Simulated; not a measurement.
# V(100) / 3 layers MgO / V(100): current against voltage

How does V(100) / 3 layers MgO / V(100) conduct as the bias rises, and where does the voltage fall?

Program: an electronic-structure code. Level of theory: plane-wave DFT, PBE+D3(BJ), PAW files; relaxation of a short slab with its lowest layers held; PAW set soft_1, in the first sound run; inputs show where later runs differ. Results are calculated unless marked as measured.

**1. Starting point**

The cell holds 14 atoms: 8 V, 3 O and 3 Mg. Its edges and angles: a = 3.026 Å, b = 3.026 Å, c = 32.604 Å, α = 90.0°, β = 90.0°, γ = 90.0°. It derives from MgO and V. Vacuum lies along c.

**2. Relaxation of a short slab**

The distances at the junction aren't known in advance. A short slab of four layers a side finds them cheaply; its lowest layers are held. D3(BJ) dispersion is added in case the barrier binds weakly; it also acts between the metal's atoms, where it tends to overbind.

input.yaml

```yaml
crystal:
  lattice:
    - [3.026, 0.0, 0.0]
    - [0.0, 3.026, 0.0]
    - [0.0, 0.0, 32.6042444935]
  atoms:
    - { symbol: V, position: [0.5, 0.5, 0.1840251198] }
    - { symbol: V, position: [0.0, 0.0, 0.2304301209] }
    - { symbol: V, position: [0.5, 0.5, 0.2768351219] }
    - { symbol: V, position: [0.0, 0.0, 0.323240123] }
    - { symbol: O, position: [0.0, 0.0, 0.3904183837] }
    - { symbol: Mg, position: [0.5, 0.5, 0.3904183837] }
    - { symbol: O, position: [0.5, 0.5, 0.45399372] }
    - { symbol: Mg, position: [0.0, 0.0, 0.45399372] }
    - { symbol: O, position: [0.0, 0.0, 0.5175690564] }
    - { symbol: Mg, position: [0.5, 0.5, 0.5175690564] }
    - { symbol: V, position: [0.0, 0.0, 0.5847473171] }
    - { symbol: V, position: [0.5, 0.5, 0.6311523181] }
    - { symbol: V, position: [0.0, 0.0, 0.6775573192] }
    - { symbol: V, position: [0.5, 0.5, 0.7239623202] }
kpoints:
  mp_grid: { grid: [8, 8, 1] }
hamiltonian:
  xc: pbe
  dispersion: d3bj
  pseudopotentials: { kind: paw, paw: { folder: soft_1 } }
scf:
  occupations: { method: fermi_dirac, width: 0.1 }
relax:
  f_tol: 0.03
  max_steps: 80
  constraints: [{ sites: [0, 1] }]
output:
  write_potential: true
  write_density: true
  volumetric_format: npy
```

Command:

```bash
$ dft run input.yaml --threads 4 --pin off --max-ram 15360MiB --backend cpu --events-out ev --progress --plain --runs-dir out
```

Numbers of over 12 decimals in the logs are rounded to 6 here.

Log:

```text
Warning: crystal.symmetry: narrowed to the stabiliser of the relax constraints — unitary ops 16 → 8; lowered at sites 0, 1, 12, 13 (the operations that carried what is held of a site onto what its image site leaves free; the constrained walk keeps no symmetry that its constraints do not admit)
Engine: dft, x86_64-unknown-linux-gnu
Pseudopotentials: kind: paw
Pseudopotential: V, paw, valence charge 13, recommended cutoff 420 eV (normal), soft_1/V.paw
Pseudopotential: O, paw, valence charge 6, recommended cutoff 420 eV (normal), soft_1/O.paw
Pseudopotential: Mg, paw, valence charge 10, recommended cutoff 420 eV (normal), soft_1/Mg.paw
Functional definition: PBE
  parameter kappa = 0.804
  parameter beta = 0.066725
  exchange = pbe_x(kappa = kappa, mu = beta*pi^2/3)
  correlation = pbe_c(beta = beta)
Crystal: 14 atoms, lattice volume = 298.547 Å³
Basis set: ecut = 420 eV, 5765 PW (Γ), exchange–correlation on 48×48×450 points (8 copies of the dense FFT grid, shifted against one another)
Bands: 92, of which v1, the nominal top of the filled ones, is band 76 counted from 1 (75 counted from 0)
Symmetry: 8 space group operations
k-points: 15 of 64
Non-local potential: V, projectors of the file, l = 0: 3, l = 1: 2, l = 2: 3, l = 3: 1
Non-local potential: O, projectors of the file, l = 0: 2, l = 1: 2, l = 2: 1
Non-local potential: Mg, projectors of the file, l = 0: 3, l = 1: 2, l = 2: 1
PAW form: soft (Blöchl's): semilocal exchange-correlation on the pseudo side does not see the compensation charge
PAW one-centre angular grid: V, 590 points (default); XC on 64 Gauss nodes
PAW one-centre angular grid: O, 110 points (default); XC on 64 Gauss nodes
PAW one-centre angular grid: Mg, 110 points (default); XC on 64 Gauss nodes
Initial density: superposition of atomic densities (neutral atoms: chi_scale 0, normalization atom)
Initial wavefunctions: pseudopotential atomic-orbital guess
Functional: x = pbe(κ = 0.804, μ = 0.219515), c = pbe(β = 0.066725)
SCF iter   1: F=—  HF=-30796.783208 eV  |F-HF|=—  |Δ(HF+E_count)|=         —  Δρ=1.25e-1  dr2=1.64e2  ethr=3.10e-3  ⟨swp⟩=8.1  Hψ=6246  notcnv=0
preconditioner: auto → LDOS  [metal: Δε(μ)=0.080 eV  Ē_g=6.360 eV  σ=0.100 eV  W_gap=0.20  n_scr=76 (ndim 8)  ℏωp=17.2 eV  f_vac=0.354  D(μ)=8.86/eV (n_scr^D=68)  β→1.0]
SCF iter   2: F=—  HF=-30836.654365 eV  |F-HF|=—  |Δ(HF+E_count)|=    3.99e1  Δρ=2.75e-1  dr2=2.91e3  ethr=3.10e-3  ⟨swp⟩=17.9  Hψ=13987  notcnv=0  defer=4  recentre
SCF iter   3: F=—  HF=-30785.762531 eV  |F-HF|=—  |Δ(HF+E_count)|=    5.09e1  Δρ=6.41e-2  dr2=8.32e1  ethr=3.10e-3  ⟨swp⟩=12.0  Hψ=7210  notcnv=2  defer=11
SCF iter   4: F=—  HF=-30785.565080 eV  |F-HF|=—  |Δ(HF+E_count)|=   1.97e-1  Δρ=1.97e-2  dr2=2.46e1  ethr=3.10e-3  ⟨swp⟩=8.7  Hψ=3930  notcnv=0  defer=22
SCF iter   5: F=—  HF=-30784.378692 eV  |F-HF|=—  |Δ(HF+E_count)|=    1.19e0  Δρ=1.01e-2  dr2=8.64e0  ethr=3.10e-3  ⟨swp⟩=5.3  Hψ=2549  notcnv=0  defer=7
SCF iter   6: F=—  HF=-30783.100586 eV  |F-HF|=—  |Δ(HF+E_count)|=    1.28e0  Δρ=1.36e-2  dr2=2.56e0  ethr=3.10e-3  ⟨swp⟩=3.5  Hψ=2351  notcnv=0  defer=1
SCF iter   7: F=—  HF=-30782.326814 eV  |F-HF|=—  |Δ(HF+E_count)|=   7.74e-1  Δρ=7.69e-3  dr2=4.70e-1  ethr=1.68e-3  ⟨swp⟩=5.6  Hψ=2951  notcnv=0  defer=2
SCF iter   8: F=—  HF=-30782.275058 eV  |F-HF|=—  |Δ(HF+E_count)|=   5.18e-2  Δρ=3.41e-3  dr2=7.56e-2  ethr=3.09e-4  ⟨swp⟩=2.7  Hψ=2076  notcnv=0  defer=1
SCF iter   9: F=—  HF=-30782.293609 eV  |F-HF|=—  |Δ(HF+E_count)|=   1.86e-2  Δρ=2.42e-3  dr2=3.03e-1  ethr=4.97e-5  ⟨swp⟩=2.7  Hψ=2047  notcnv=0  recentre
SCF iter  10: F=—  HF=-30782.277137 eV  |F-HF|=—  |Δ(HF+E_count)|=   1.65e-2  Δρ=1.28e-3  dr2=5.05e-2  ethr=4.97e-5  ⟨swp⟩=2.7  Hψ=1987  notcnv=0
SCF iter  11: F=—  HF=-30782.273925 eV  |F-HF|=—  |Δ(HF+E_count)|=   3.21e-3  Δρ=4.84e-4  dr2=2.37e-3  ethr=3.32e-5  ⟨swp⟩=2.3  Hψ=1671  notcnv=0
SCF iter  12: F=—  HF=-30782.273678 eV  |F-HF|=—  |Δ(HF+E_count)|=   2.47e-4  Δρ=1.24e-4  dr2=7.45e-4  ethr=1.56e-6  ⟨swp⟩=3.3  Hψ=2219  notcnv=0  defer=1
SCF iter  13: F=—  HF=-30782.273677 eV  |F-HF|=—  |Δ(HF+E_count)|=   9.82e-7  Δρ=1.08e-4  dr2=6.66e-5  ethr=4.90e-7  ⟨swp⟩=2.0  Hψ=1786  notcnv=0
SCF iter  14: F=-30782.273675 eV  HF=-30782.273677 eV  |F-HF|=1.79e-6  |Δ(HF+E_count)|=   4.04e-7  Δρ=2.47e-5  dr2=3.56e-6  ethr=1.48e-8  ⟨swp⟩=16.4  Hψ=14963  notcnv=0
SCF 1 converged in 14 iterations: F = -30782.273675 eV  dr2 = 3.56e-6
  greatest PAW one-centre occupation: 1.000 electrons in one spin orbital (limit 2), on the Mg atom at site 7 (counted from 0), in its partial waves of l = 0
relax step   1: F+E_penalty+E_count = -30782.27367527 eV  Δ(F+E_penalty+E_count) = +0.000e0 eV  max|allowed force component| = 1.126e0 eV/Å  Δτ_max = 0.0000 Å  (14 SCF iters, dr2 threshold 2.25e-5 eV, accepted)
Initial density: handed on by an earlier stage of this run
Initial wavefunctions: those handed on with the density
SCF iter   1: F=—  HF=-30782.765619 eV  |F-HF|=—  |Δ(HF+E_count)|=         —  Δρ=2.45e-2  dr2=1.70e1  ethr=3.10e-3  ⟨swp⟩=9.3  Hψ=4381  notcnv=0
preconditioner: auto → LDOS  [metal: Δε(μ)=0.007 eV  Ē_g=5.758 eV  σ=0.100 eV  W_gap=0.02  n_scr=76 (ndim 8)  ℏωp=17.2 eV  f_vac=0.370  D(μ)=16.02/eV (n_scr^D=176)  β→1.0]
SCF iter   2: F=—  HF=-30782.635628 eV  |F-HF|=—  |Δ(HF+E_count)|=   1.30e-1  Δρ=1.64e-2  dr2=2.80e0  ethr=3.10e-3  ⟨swp⟩=2.1  Hψ=1782  notcnv=0
SCF iter   3: F=—  HF=-30782.549347 eV  |F-HF|=—  |Δ(HF+E_count)|=   8.63e-2  Δρ=3.17e-3  dr2=1.15e-1  ethr=1.84e-3  ⟨swp⟩=2.3  Hψ=1943  notcnv=0
SCF iter   4: F=—  HF=-30782.548013 eV  |F-HF|=—  |Δ(HF+E_count)|=   1.33e-3  Δρ=1.08e-3  dr2=1.94e-2  ethr=7.56e-5  ⟨swp⟩=2.0  Hψ=1721  notcnv=0
SCF iter   5: F=—  HF=-30782.547768 eV  |F-HF|=—  |Δ(HF+E_count)|=   2.46e-4  Δρ=3.81e-4  dr2=1.58e-3  ethr=1.27e-5  ⟨swp⟩=2.0  Hψ=1730  notcnv=0
SCF iter   6: F=—  HF=-30782.547773 eV  |F-HF|=—  |Δ(HF+E_count)|=   5.00e-6  Δρ=1.83e-4  dr2=1.90e-4  ethr=1.04e-6  ⟨swp⟩=2.1  Hψ=1891  notcnv=0
SCF iter   7: F=—  HF=-30782.547771 eV  |F-HF|=—  |Δ(HF+E_count)|=   1.70e-6  Δρ=1.04e-4  dr2=8.53e-5  ethr=1.25e-7  ⟨swp⟩=2.9  Hψ=2040  notcnv=0
SCF iter   8: F=-30782.547759 eV  HF=-30782.547772 eV  |F-HF|=1.24e-5  |Δ(HF+E_count)|=   7.59e-7  Δρ=4.53e-5  dr2=1.52e-5  ethr=5.22e-8  ⟨swp⟩=14.2  Hψ=13556  notcnv=0
SCF 2 converged in 8 iterations: F = -30782.547759 eV  dr2 = 1.52e-5
relax step   2: F+E_penalty+E_count = -30782.54775928 eV  Δ(F+E_penalty+E_count) = -2.741e-1 eV  max|allowed force component| = 5.973e-1 eV/Å  Δτ_max = 0.1947 Å  (8 SCF iters, dr2 threshold 7.93e-5 eV, accepted)
SCF iter   1: F=—  HF=-30783.074736 eV  |F-HF|=—  |Δ(HF+E_count)|=         —  Δρ=3.20e-2  dr2=3.21e1  ethr=3.10e-3  ⟨swp⟩=4.3  Hψ=3300  notcnv=0
preconditioner: auto → LDOS  [metal: Δε(μ)=0.037 eV  Ē_g=5.735 eV  σ=0.100 eV  W_gap=0.09  n_scr=76 (ndim 8)  ℏωp=17.2 eV  f_vac=0.377  D(μ)=15.16/eV (n_scr^D=150)  β→1.0]
SCF iter   2: F=—  HF=-30782.817464 eV  |F-HF|=—  |Δ(HF+E_count)|=   2.57e-1  Δρ=1.51e-2  dr2=2.02e0  ethr=3.10e-3  ⟨swp⟩=2.1  Hψ=1763  notcnv=0
SCF iter   3: F=—  HF=-30782.765218 eV  |F-HF|=—  |Δ(HF+E_count)|=   5.22e-2  Δρ=8.62e-3  dr2=4.39e-1  ethr=1.33e-3  ⟨swp⟩=2.4  Hψ=2015  notcnv=0
SCF iter   4: F=—  HF=-30782.742656 eV  |F-HF|=—  |Δ(HF+E_count)|=   2.26e-2  Δρ=2.05e-3  dr2=5.25e-2  ethr=2.89e-4  ⟨swp⟩=2.0  Hψ=1793  notcnv=0
SCF iter   5: F=—  HF=-30782.742167 eV  |F-HF|=—  |Δ(HF+E_count)|=   4.89e-4  Δρ=5.65e-4  dr2=4.23e-3  ethr=3.45e-5  ⟨swp⟩=1.9  Hψ=1712  notcnv=0
SCF iter   6: F=—  HF=-30782.741871 eV  |F-HF|=—  |Δ(HF+E_count)|=   2.96e-4  Δρ=1.98e-4  dr2=2.24e-4  ethr=2.79e-6  ⟨swp⟩=2.0  Hψ=1797  notcnv=0
SCF iter   7: F=—  HF=-30782.741874 eV  |F-HF|=—  |Δ(HF+E_count)|=   2.09e-6  Δρ=9.14e-5  dr2=5.87e-5  ethr=1.48e-7  ⟨swp⟩=2.7  Hψ=2072  notcnv=0
SCF iter   8: F=-30782.741866 eV  HF=-30782.741879 eV  |F-HF|=1.34e-5  |Δ(HF+E_count)|=   5.74e-6  Δρ=5.34e-5  dr2=1.64e-5  ethr=1.47e-8  ⟨swp⟩=14.1  Hψ=13595  notcnv=0
SCF 3 converged in 8 iterations: F = -30782.741866 eV  dr2 = 1.64e-5
relax step   3: F+E_penalty+E_count = -30782.74186585 eV  Δ(F+E_penalty+E_count) = -1.941e-1 eV  max|allowed force component| = 3.182e-1 eV/Å  Δτ_max = 0.1944 Å  (8 SCF iters, dr2 threshold 2.23e-5 eV, accepted)
[...]
relax step   4: F+E_penalty+E_count = -30782.85718281 eV  Δ(F+E_penalty+E_count) = -1.153e-1 eV  max|allowed force component| = 2.386e-1 eV/Å  Δτ_max = 0.2000 Å  (9 SCF iters, dr2 threshold 2.85e-5 eV, accepted)
[...]
relax step   5: F+E_penalty+E_count = -30782.94247960 eV  Δ(F+E_penalty+E_count) = -8.530e-2 eV  max|allowed force component| = 8.035e-2 eV/Å  Δτ_max = 0.2000 Å  (9 SCF iters, dr2 threshold 1.62e-5 eV, accepted)
[...]
relax step   6: F+E_penalty+E_count = -30782.98223888 eV  Δ(F+E_penalty+E_count) = -3.976e-2 eV  max|allowed force component| = 4.760e-2 eV/Å  Δτ_max = 0.1929 Å  (11 SCF iters, accepted)
[...]
relax step   7: F+E_penalty+E_count = -30782.98555984 eV  Δ(F+E_penalty+E_count) = -3.321e-3 eV  max|allowed force component| = 3.910e-2 eV/Å  Δτ_max = 0.0821 Å  (10 SCF iters, accepted)
SCF iter   1: F=—  HF=-30782.986609 eV  |F-HF|=—  |Δ(HF+E_count)|=         —  Δρ=1.71e-3  dr2=6.10e-2  ethr=2.91e-4  ⟨swp⟩=2.0  Hψ=2054  notcnv=0
preconditioner: auto → LDOS  [metal: Δε(μ)=0.022 eV  Ē_g=5.895 eV  σ=0.100 eV  W_gap=0.05  n_scr=76 (ndim 8)  ℏωp=17.2 eV  f_vac=0.395  D(μ)=13.91/eV (n_scr^D=114)  β→1.0]
SCF iter   2: F=—  HF=-30782.985695 eV  |F-HF|=—  |Δ(HF+E_count)|=   9.14e-4  Δρ=7.74e-4  dr2=5.35e-3  ethr=4.02e-5  ⟨swp⟩=1.1  Hψ=1591  notcnv=0
SCF iter   3: F=—  HF=-30782.985636 eV  |F-HF|=—  |Δ(HF+E_count)|=   5.84e-5  Δρ=4.78e-4  dr2=1.95e-3  ethr=3.52e-6  ⟨swp⟩=2.0  Hψ=1646  notcnv=0
SCF iter   4: F=—  HF=-30782.985555 eV  |F-HF|=—  |Δ(HF+E_count)|=   8.09e-5  Δρ=8.72e-5  dr2=8.04e-5  ethr=1.29e-6  ⟨swp⟩=2.0  Hψ=1524  notcnv=0
SCF iter   5: F=—  HF=-30782.985687 eV  |F-HF|=—  |Δ(HF+E_count)|=   1.32e-4  Δρ=3.37e-5  dr2=6.69e-6  ethr=5.29e-8  ⟨swp⟩=2.0  Hψ=2285  notcnv=0
SCF iter   6: F=—  HF=-30782.985689 eV  |F-HF|=—  |Δ(HF+E_count)|=   1.70e-6  Δρ=1.05e-5  dr2=6.18e-7  ethr=4.40e-9  ⟨swp⟩=2.0  Hψ=1728  notcnv=0
SCF iter   7: F=—  HF=-30782.985689 eV  |F-HF|=—  |Δ(HF+E_count)|=   3.04e-7  Δρ=4.63e-6  dr2=1.86e-7  ethr=6.58e-11  ⟨swp⟩=12.0  Hψ=10907  notcnv=0
SCF iter   8: F=-30782.985689 eV  HF=-30782.985689 eV  |F-HF|=8.45e-9  |Δ(HF+E_count)|=   3.37e-8  Δρ=2.14e-6  dr2=3.35e-8  ethr=6.58e-11  ⟨swp⟩=10.6  Hψ=9276  notcnv=0
SCF 8 converged in 8 iterations: F = -30782.985689 eV  dr2 = 3.35e-8
relax step   8: F+E_penalty+E_count = -30782.98568906 eV  Δ(F+E_penalty+E_count) = -1.292e-4 eV  max|allowed force component| = 2.136e-2 eV/Å  Δτ_max = 0.0081 Å  (8 SCF iters, accepted)
NSCF: frozen V_eff on 15 k-points
the band table was solved once a step of the walk had ended and its energy, with any forces and stress, was formed, with the checks that follow a solve (6389 applications of the Hamiltonian). They found nothing against the state; the energy, forces and stress were not computed again (output.eigenvalues in the input reference)
WARN: The output density's exchange-correlation potential varies sharply where the density is thin. Do not read a vacuum level from v_tot or v_xc, or from such a field of the output density. On a cell that repeats whose density bears no net charge and no dipole along the vacuum's axis use v_es (v_loc + v_h of the components); under efield.dipole_correction with no amplitude use v_es + v_field, which holds any externa [...]
SCF converged after 8 iterations
Free energy (F): -30782.985689 eV
Harris-Foulkes:  -30782.985689 eV  (|F-HF|=8.45e-9)
Internal energy: -30782.524320 eV  (E = F + TS)
E sigma→0 (E₀):  -30782.755004 eV
Entropy (-TS):   -0.461369 eV (-32.955 meV/atom)
Fermi energy:    6.735815 eV
--- Per-component energies (eV) ---
  E_band       = -3333.563049
  E_kinetic    = 3089.361086
  E_local      = -244664.784392  (includes V_loc(G=0)·N_el)
  E_nonlocal   = 1397.032695
  E_hartree    = 120172.296911
  E_xc         = -1217.652302
  E_vxc        = -1544.903293  (∫ρ·V_xc dr)
  E_paw        = -10393.745005  (= ΣΔE_a)
  E_vpaw       = -1954.816112  (= ΣTr[D̂ρ^β])
  E_aug_tail   = 0.010156  (compensation charges beyond the density's cutoff)
  E_ewald      = 100840.911628
  E_disp       = -5.955096  (pairwise vdW)
  E_smearing   = -0.461369  (= −TS)
  E_closure    = -0.000000  (closes the sum)
  Σ components = -30782.985689   (vs F -30782.985689, Δ=0.00e0)
--- Forces (eV/Å), atoms counted from 1 ---
  atom   1  V     -0.00000000     0.00000000     1.00995524
  atom   2  V     -0.00000000     0.00000000    -1.03259827
  atom   3  V      0.00000000     0.00000000     0.00672519
  atom   4  V     -0.00000000     0.00000000     0.02135974
  atom   5  O      0.00000000     0.00000000    -0.00203681
  atom   6  Mg    -0.00000000     0.00000000     0.00241880
  atom   7  O     -0.00000000     0.00000000    -0.00092897
  atom   8  Mg    -0.00000000     0.00000000    -0.00179977
  atom   9  O      0.00000000     0.00000000     0.00605721
  atom  10  Mg     0.00000000     0.00000000    -0.00433461
  atom  11  V      0.00000000     0.00000000    -0.00140769
  atom  12  V     -0.00000000     0.00000000     0.00207964
  atom  13  V     -0.00000000     0.00000000    -0.00397336
  atom  14  V     -0.00000000     0.00000000    -0.00153447
  max |Σ_I F_I| component: 1.81e-5 eV/Å
--- Band table (eV; the first three rows and the last of 15) ---
  k-point 0: bands = [... 72 lower, 6.8393, 6.9022, 6.9022, 7.1041, 7.1041, 7.1215, 7.1215, 7.1296, ... 12 higher]
  k-point 1: bands = [... 72 lower, 6.5842, 6.6848, 6.7631, 6.8990, 7.1093, 7.1132, 7.1426, 7.2181, ... 12 higher]
  k-point 2: bands = [... 72 lower, 6.1990, 6.2118, 6.6406, 6.7791, 6.8097, 6.9597, 7.0989, 7.1829, ... 12 higher]
  k-point 14: bands = [... 72 lower, 6.0307, 6.0307, 6.0702, 6.0702, 7.9378, 7.9378, 7.9986, 7.9986, ... 12 higher]
--- Relaxed structure (8 steps of the walk, 8 accepted, 0 SCFs on fresh bases) ---
  F+E_penalty+E_count = -30782.98568906 eV   max|allowed force component| = 2.136e-2 eV/Å
  atoms:
    - { symbol: V, position: [0.5, 0.5, 0.184025] }
    - { symbol: V, position: [0.0, 0.0, 0.230430] }
    - { symbol: V, position: [0.5, 0.5, 0.275983] }
    - { symbol: V, position: [0, 0.0, 0.314899] }
    - { symbol: O, position: [0, 0.0, 0.377878] }
    - { symbol: Mg, position: [0.5, 0.5, 0.375737] }
    - { symbol: O, position: [0.5, 0.5, 0.440866] }
    - { symbol: Mg, position: [0, 0.0, 0.440863] }
    - { symbol: O, position: [0, 0.0, 0.503831] }
    - { symbol: Mg, position: [0.5, 0.5, 0.505992] }
    - { symbol: V, position: [0, 0.0, 0.566612] }
    - { symbol: V, position: [0.5, 0.5, 0.605321] }
    - { symbol: V, position: [0, 0.0, 0.652391] }
    - { symbol: V, position: [0.5, 0.5, 0.691732] }
```

Run time: 74 s. Hardware: 4 threads of Intel Xeon Platinum 8375C at 2.90GHz (Ice Lake), shared host; peak memory 1.1 GiB.

This run has no spin polarisation, although V can carry a moment.

The steps of the relaxation:

| step | energy less that of the first step (eV) | largest force component (eV/Å) |
| --- | --- | --- |
| 1 | 0.0000 | 1.1262 |
| 2 | -0.2741 | 0.5973 |
| 3 | -0.4682 | 0.3182 |
| 4 | -0.5835 | 0.2386 |
| 5 | -0.6688 | 0.0803 |
| 6 | -0.7086 | 0.0476 |
| 7 | -0.7119 | 0.0391 |
| 8 | -0.7120 | 0.0214 |

The atoms that moved most (Å):

| atom | dx | dy | dz | length |
| --- | --- | --- | --- | --- |
| V14 | 0.000 | 0.000 | -1.051 | 1.051 |
| V12 | 0.000 | 0.000 | -0.842 | 0.842 |
| V13 | 0.000 | 0.000 | -0.821 | 0.821 |
| V11 | 0.000 | 0.000 | -0.591 | 0.591 |
| Mg6 | 0.000 | 0.000 | -0.479 | 0.479 |
| O9 | 0.000 | 0.000 | -0.448 | 0.448 |
| Mg8 | 0.000 | 0.000 | -0.428 | 0.428 |
| O7 | 0.000 | 0.000 | -0.428 | 0.428 |

This step gave:

| Property | Result |
| --- | --- |
| free energy | -30782.9857 eV |
| energy at zero smearing | -30782.7550 eV |
| Fermi energy | 6.736 eV |

The largest force component on a free atom ends at 0.021 eV/Å, under the tolerance of 0.03, after 8 steps.

[end of part 1 of 2]

[Logs are printed without paths, hosts, clocks, repeated set-up lines and the standing remarks that a program may print on its own settings, such as how far it seeks lower states.]

[Hosts, paths, dates, database ids (printed as entryN), source tags and the programs' standing remarks are cut or masked in the printed files.]
